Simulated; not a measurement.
# TiSn (model cell, started as wurtzite): phonon inputs changed, part 2 of 2

Wanted: the effect of changed and faulty phonon settings on TiSn (model cell, started as wurtzite).

DFT PBE, scalar-relativistic, plane waves, PAW.

So far. Step 2 (Modes at Γ): Before it was imposed, the acoustic sum rule was missed by 2.4e-5 eV/Å². Small misses are needed for a sound result but don't prove that mesh and cutoff are converged. The lowest optical mode is real, 47.6 cm⁻¹. Step 3 (The dispersion): Symmetry leaves 2 wavevectors to solve. The lowest mode among them, the acoustic zeros apart, lies at q = (0, -0.5, 0) and is real, 10.3 cm⁻¹.

The structure was built from a prototype and need not be the compound's stable phase.

## (5) Test: listed wavevectors

The change under test: listed wavevectors. Wavevectors can be solved one by one, with no interpolation.

File input.yaml:

```yaml
crystal:
  lattice:
    - [4.8029546905, 3.2201e-06, 0.0]
    - [-2.4014801339, 4.1594791652, 0.0]
    - [0.0, 0.0, 5.4645909251]
  atoms:
    - { symbol: Ti, position: [0.3333333333, 0.6666666667, -0.0625] }
    - { symbol: Ti, position: [0.6666666667, 0.3333333333, 0.4375] }
    - { symbol: Sn, position: [0.3333333333, 0.6666666667, 0.4375] }
    - { symbol: Sn, position: [0.6666666667, 0.3333333333, 0.9375] }
kpoints:
  mp_grid: { grid: [12, 12, 8] }
hamiltonian:
  xc: pbe
scf:
  occupations: { method: methfessel_paxton, width: 0.2 }
output:
  eigenvalues: true
phonons:
  method: dfpt
  qpoints: [[0.5, 0, 0], [0.5, 0.5, 0], [0.25, 0, 0]]
```

Command:

```bash
$ dft run input.yaml --threads 4 --pin off --max-ram 7168MiB --backend cpu --events-out ev --progress --plain --runs-dir out
```

Numbers of over 12 decimals in the logs are rounded to 6 here.

The log of the run:

```text
Engine: dft, aarch64-unknown-linux-gnu
Pseudopotentials: kind: paw
Pseudopotential: Ti, paw, valence charge 12, recommended cutoff 420 eV (normal), Ti.paw
Pseudopotential: Sn, paw, valence charge 14, recommended cutoff 420 eV (normal), Sn.paw
Functional definition: PBE
  parameter kappa = 0.804
  parameter beta = 0.066725
  exchange = pbe_x(kappa = kappa, mu = beta*pi^2/3)
  correlation = pbe_c(beta = beta)
Crystal: 4 atoms, lattice volume = 109.170 Å³
Basis set: ecut = 420 eV, 2119 PW (Γ), exchange–correlation on 72×72×80 points (8 copies of the dense FFT grid, shifted against one another)
Bands: 32, of which v1, the nominal top of the filled ones, is band 26 counted from 1 (25 counted from 0)
Symmetry: 24 space group operations
k-points: 95 of 1152
Non-local potential: Ti, projectors of the file, l = 0: 3, l = 1: 2, l = 2: 3, l = 3: 1
Non-local potential: Sn, projectors of the file, l = 0: 2, l = 1: 2, l = 2: 2, l = 3: 2
PAW form: soft (Blöchl's): semilocal exchange-correlation on the pseudo side does not see the compensation charge
PAW one-centre angular grid: Ti, 590 points (default); XC on 64 Gauss nodes
PAW one-centre angular grid: Sn, 590 points (default); XC on 64 Gauss nodes
Initial density: superposition of atomic densities (neutral atoms: chi_scale 0, normalization atom), corrected by the library's trained network
Initial wavefunctions: pseudopotential atomic-orbital guess
Functional: x = pbe(κ = 0.804, μ = 0.219515), c = pbe(β = 0.066725)
SCF iter   1: F=—  HF=-17046.841295 eV  |F-HF|=—  |Δ(HF+E_count)|=         —  Δρ=7.96e-3  dr2=8.63e-2  ethr=1.77e-3  ⟨swp⟩=5.9  Hψ=12826  notcnv=0
preconditioner: auto → LDOS  [metal: Δε(μ)=0.003 eV  Ē_g=13.882 eV  σ=0.200 eV  W_gap=0.01  n_scr=22 (ndim 8)  ℏωp=21.3 eV  f_vac=0.066  D(μ)=1.15/eV (n_scr^D=2)  β→1.0]
SCF iter   2: F=—  HF=-17046.863304 eV  |F-HF|=—  |Δ(HF+E_count)|=   2.20e-2  S|Δr|=    0.00e0  Δρ=1.21e-2  dr2=2.22e-1  ethr=1.66e-4  ⟨swp⟩=2.1  Hψ=6791  notcnv=0
SCF iter   3: F=—  HF=-17046.824912 eV  |F-HF|=—  |Δ(HF+E_count)|=   3.84e-2  S|Δr|=    0.00e0  Δρ=2.32e-3  dr2=6.96e-3  ethr=1.66e-4  ⟨swp⟩=2.0  Hψ=5838  notcnv=0
SCF iter   4: F=—  HF=-17046.823510 eV  |F-HF|=—  |Δ(HF+E_count)|=   1.40e-3  S|Δr|=    0.00e0  Δρ=2.67e-4  dr2=9.34e-5  ethr=1.34e-5  ⟨swp⟩=2.0  Hψ=3564  notcnv=0
SCF iter   5: F=—  HF=-17046.823518 eV  |F-HF|=—  |Δ(HF+E_count)|=   7.39e-6  S|Δr|=    0.00e0  Δρ=4.52e-5  dr2=2.23e-6  ethr=1.80e-7  ⟨swp⟩=2.0  Hψ=5259  notcnv=0
SCF iter   6: F=—  HF=-17046.823517 eV  |F-HF|=—  |Δ(HF+E_count)|=   2.70e-7  S|Δr|=    0.00e0  Δρ=1.02e-5  dr2=8.91e-8  ethr=4.29e-9  ⟨swp⟩=3.0  Hψ=5732  notcnv=0
SCF iter   7: F=—  HF=-17046.823517 eV  |F-HF|=—  |Δ(HF+E_count)|=   3.63e-9  S|Δr|=    0.00e0  Δρ=1.93e-6  dr2=3.64e-9  ethr=1.71e-10  ⟨swp⟩=2.2  Hψ=5268  notcnv=0
SCF iter   8: F=—  HF=-17046.823517 eV  |F-HF|=—  |Δ(HF+E_count)|=  2.62e-10  S|Δr|=    0.00e0  Δρ=2.24e-7  dr2=2.78e-11  ethr=7.00e-12  ⟨swp⟩=2.0  Hψ=4762  notcnv=0
SCF iter   9: F=-17046.823517 eV  HF=-17046.823517 eV  |F-HF|=0.00e0  |Δ(HF+E_count)|=  5.82e-11  S|Δr|=    0.00e0  Δρ=2.94e-8  dr2=8.27e-13  ethr=1.00e-12  ⟨swp⟩=6.1  Hψ=12984  notcnv=0
SCF 1 converged in 9 iterations: F = -17046.823517 eV  dr2 = 8.27e-13
[...]
NSCF: frozen V_eff on 95 k-points
NSCF: frozen V_eff on 370 k-points
DFPT response loops at q = (0, 0, 0) (fractional): preconditioner auto → Kerker (q_TF=auto, 2.411 Å⁻¹) (partly filled bands, converged f_vac=0.061); β = 1.00, the filter's whole step (`scf.mixing.beta` (0.50) is not read by the response loops under this deck's `scf.mixing.preconditioner`; to damp them name `kerker` or `kerker_dos`, under which they read `scf.mixing.beta`, and type it under 1.00, their step now; both keys bind the ground state too); Broyden in place of MSR1
NSCF: frozen V_eff on 740 k-points
DFPT response loops at q = (0.5, 0, 0) (fractional): mixed as the last ones told, above
NSCF: frozen V_eff on 740 k-points
DFPT response loops at q = (0.5, 0.5, 0) (fractional): mixed as the last ones told, above
NSCF: frozen V_eff on 1440 k-points
DFPT response loops at q = (0.25, 0, 0) (fractional): mixed as the last ones told, above
```

Wall time 14 min (4 threads of Arm Neoverse N1, shared host); peak memory 5 GiB.

The run was cut off at the time limit after its SCF cycle had converged; no result of it is taken.

The program's message: “Warning: RAYON”

## (6) Test: Methfessel-Paxton smearing 0.05 eV

The change under test: Methfessel-Paxton smearing 0.05 eV. Smearing changes how the states near the Fermi level or the gap screen a displacement.

input.yaml, the sections that differ from step 5:

```yaml
scf:
  occupations: { method: methfessel_paxton, width: 0.05 }
phonons:
  method: dfpt
  qmesh: [2, 2, 1]
  temperatures: { t_max: 1000, t_step: 50 }
  qpath:
    path:
      - [[0.0, 0.0, 0.0], [0.5, 0.0, 0.0], [0.33333333, 0.33333333, 0.0], [0.0, 0.0, 0.0], [0.0, 0.0, 0.5], [0.5, 0.0, 0.5], [0.33333333, 0.33333333, 0.5], [0.0, 0.0, 0.5]]
      - [[0.5, 0.0, 0.5], [0.5, 0.0, 0.0]]
      - [[0.33333333, 0.33333333, 0.5], [0.33333333, 0.33333333, 0.0]]
    npoints: 10
# crystal, kpoints, hamiltonian, output: as in step 5
```

The log of the run:

```text
Engine: dft, aarch64-unknown-linux-gnu
Pseudopotentials: kind: paw
Pseudopotential: Ti, paw, valence charge 12, recommended cutoff 420 eV (normal), Ti.paw
Pseudopotential: Sn, paw, valence charge 14, recommended cutoff 420 eV (normal), Sn.paw
Functional definition: PBE
  parameter kappa = 0.804
  parameter beta = 0.066725
  exchange = pbe_x(kappa = kappa, mu = beta*pi^2/3)
  correlation = pbe_c(beta = beta)
Crystal: 4 atoms, lattice volume = 109.170 Å³
Basis set: ecut = 420 eV, 2119 PW (Γ), exchange–correlation on 72×72×80 points (8 copies of the dense FFT grid, shifted against one another)
Bands: 32, of which v1, the nominal top of the filled ones, is band 26 counted from 1 (25 counted from 0)
Symmetry: 24 space group operations
k-points: 95 of 1152
Non-local potential: Ti, projectors of the file, l = 0: 3, l = 1: 2, l = 2: 3, l = 3: 1
Non-local potential: Sn, projectors of the file, l = 0: 2, l = 1: 2, l = 2: 2, l = 3: 2
PAW form: soft (Blöchl's): semilocal exchange-correlation on the pseudo side does not see the compensation charge
PAW one-centre angular grid: Ti, 590 points (default); XC on 64 Gauss nodes
PAW one-centre angular grid: Sn, 590 points (default); XC on 64 Gauss nodes
Initial density: superposition of atomic densities (neutral atoms: chi_scale 0, normalization atom), corrected by the library's trained network
Initial wavefunctions: pseudopotential atomic-orbital guess
Functional: x = pbe(κ = 0.804, μ = 0.219515), c = pbe(β = 0.066725)
SCF iter   1: F=—  HF=-17046.843062 eV  |F-HF|=—  |Δ(HF+E_count)|=         —  Δρ=7.86e-3  dr2=8.46e-2  ethr=1.77e-3  ⟨swp⟩=6.2  Hψ=13687  notcnv=0
preconditioner: auto → LDOS  [metal: Δε(μ)=0.030 eV  Ē_g=13.893 eV  σ=0.050 eV  W_gap=0.48  n_scr=22 (ndim 8)  ℏωp=21.3 eV  f_vac=0.066  D(μ)=1.39/eV (n_scr^D=8)  β→1.0]
SCF iter   2: F=—  HF=-17046.852324 eV  |F-HF|=—  |Δ(HF+E_count)|=   9.26e-3  S|Δr|=    0.00e0  Δρ=9.88e-3  dr2=1.44e-1  ethr=1.63e-4  ⟨swp⟩=3.0  Hψ=7109  notcnv=0  defer=154
SCF iter   3: F=—  HF=-17046.826960 eV  |F-HF|=—  |Δ(HF+E_count)|=   2.54e-2  S|Δr|=    0.00e0  Δρ=2.09e-3  dr2=5.94e-3  ethr=1.63e-4  ⟨swp⟩=3.3  Hψ=5075  notcnv=0  defer=154
SCF iter   4: F=—  HF=-17046.825812 eV  |F-HF|=—  |Δ(HF+E_count)|=   1.15e-3  S|Δr|=    0.00e0  Δρ=2.49e-4  dr2=8.04e-5  ethr=1.14e-5  ⟨swp⟩=2.0  Hψ=3879  notcnv=0  defer=154
SCF iter   5: F=—  HF=-17046.825814 eV  |F-HF|=—  |Δ(HF+E_count)|=   2.05e-6  S|Δr|=    0.00e0  Δρ=3.62e-5  dr2=1.28e-6  ethr=1.55e-7  ⟨swp⟩=2.0  Hψ=5083  notcnv=0  defer=154
SCF iter   6: F=—  HF=-17046.825812 eV  |F-HF|=—  |Δ(HF+E_count)|=   1.71e-6  S|Δr|=    0.00e0  Δρ=4.79e-6  dr2=1.83e-8  ethr=2.46e-9  ⟨swp⟩=2.0  Hψ=3712  notcnv=0  defer=154
SCF iter   7: F=—  HF=-17046.825812 eV  |F-HF|=—  |Δ(HF+E_count)|=   7.08e-9  S|Δr|=    0.00e0  Δρ=6.01e-7  dr2=3.53e-10  ethr=3.52e-11  ⟨swp⟩=3.0  Hψ=5384  notcnv=0  defer=154
SCF iter   8: F=—  HF=-17046.825812 eV  |F-HF|=—  |Δ(HF+E_count)|=  1.06e-10  S|Δr|=    0.00e0  Δρ=1.40e-7  dr2=1.26e-11  ethr=1.00e-12  ⟨swp⟩=2.0  Hψ=4595  notcnv=0  defer=154
SCF iter   9: F=-17046.825812 eV  HF=-17046.825812 eV  |F-HF|=3.64e-12  |Δ(HF+E_count)|=    0.00e0  S|Δr|=    0.00e0  Δρ=2.50e-8  dr2=3.52e-13  ethr=1.00e-12  ⟨swp⟩=10.9  Hψ=14074  notcnv=0
SCF 1 converged in 9 iterations: F = -17046.825812 eV  dr2 = 3.52e-13
[...]
phonons: the bands overlap, so this run is a metal and interpolates without the dipole-dipole term. If the crystal is really an insulator or semiconductor, its LO-TO splitting is missing
NSCF: frozen V_eff on 95 k-points
NSCF: frozen V_eff on 370 k-points
DFPT response loops at q = (0, 0, 0) (fractional): preconditioner auto → Kerker (q_TF=auto, 2.411 Å⁻¹) (partly filled bands, converged f_vac=0.061); β = 1.00, the filter's whole step (`scf.mixing.beta` (0.50) is not read by the response loops under this deck's `scf.mixing.preconditioner`; to damp them name `kerker` or `kerker_dos`, under which they read `scf.mixing.beta`, and type it under 1.00, their step now; both keys bind the ground state too); Broyden in place of MSR1
NSCF: frozen V_eff on 740 k-points
DFPT response loops at q = (0, -0.5, 0) (fractional): mixed as the last ones told, above
```

It took 6.4 min on 4 threads; peak memory 3.2 GiB.

The run was cut off at the time limit after its SCF cycle had converged; no result of it is taken.

The program's message: “Warning: RAYON”

## (7) Results

```
highest optical mode at the zone centre (no LO-TO term), base : 265 cm⁻¹
lowest optical zone-centre mode, base                         : 47.6 cm⁻¹
```

In words: With one atom moved the run was stopped at its time limit after 837 s, which says nothing on the setting. With listed wavevectors the run was stopped at its time limit after 838 s, which says nothing on the setting. With Methfessel-Paxton smearing 0.05 eV the run was stopped at its time limit after 387 s, which says nothing on the setting. The q mesh is too sparse to interpolate, so only the solved wavevectors are given. The relaxed cell left the space group of the starting entry, even within 0.1 Å, so it may not be the phase that the entry, or a measurement on it, describes. With no gap, or one that is small against the smearing, the frequencies hang on the k mesh and the smearing, most of all near Kohn anomalies. Spin-orbit coupling is left out, which can matter for the heavy elements here. The starting cell was built on a prototype and not taken from a measurement, so the phase need not exist. These are harmonic frequencies at zero temperature: anharmonic shifts, linewidths and thermal expansion are left out.

[Logs are printed without paths, hosts, clocks, repeated set-up lines and the standing remarks that a program may print on its own settings, such as how far it seeks lower states.]

[Hosts, paths, dates, database ids (printed as entryN), source tags and the programs' standing remarks are cut or masked in the printed files.]
